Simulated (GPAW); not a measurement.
```json
{"subject": "Work function of W2C(OH)2 MXene monolayer at several levels", "lattice_ang": [[3.2862, -0.0, 0.0], [-1.6431, 2.8459, 0.0], [0.0, 0.0, 24.4884]], "atoms": [["H", 0.3333, 0.6667, 0.3675], ["O", 0.3333, 0.6667, 0.4075], ["W", 0.6667, 0.3333, 0.4614], ["C", 0.0, 0.0, 0.5], ["W", 0.3333, 0.6667, 0.5386], ["O", 0.6667, 0.3333, 0.5925], ["H", 0.6667, 0.3333, 0.6325]], "method": "GPAW, PAW setups; slab in vacuum (and 2 further levels or steps)", "program": "GPAW 26.7.0", "settings_of_one_run": "mode pw, cutoff 500 eV, PBE, k mesh (12, 12), fermi-dirac smearing, smearing width 0.05 eV, nbands 160, dipole on, probe 6.8 Å, vac 9 Å", "cost": "10 runs, 54 min in all on 1 thread of Arm Neoverse V1, shared host (the runs of this entry)", "notes": "The layer’s cell and atoms come from the relaxation; spin-orbit coupling and temperature are left out.", "results": {"work_function_upper_and_lower_face": "2.174 and 2.161 eV", "dipole_along_the_normal": "-5.6e-4 e Å"}}
```

[Logs are printed without paths, hosts, clocks, repeated set-up lines and the standing remarks that a program may print on its own settings, such as how far it seeks lower states.]

[Hosts, paths, dates, database ids (printed as entryN), source tags and the programs' standing remarks are cut or masked in the printed files.]
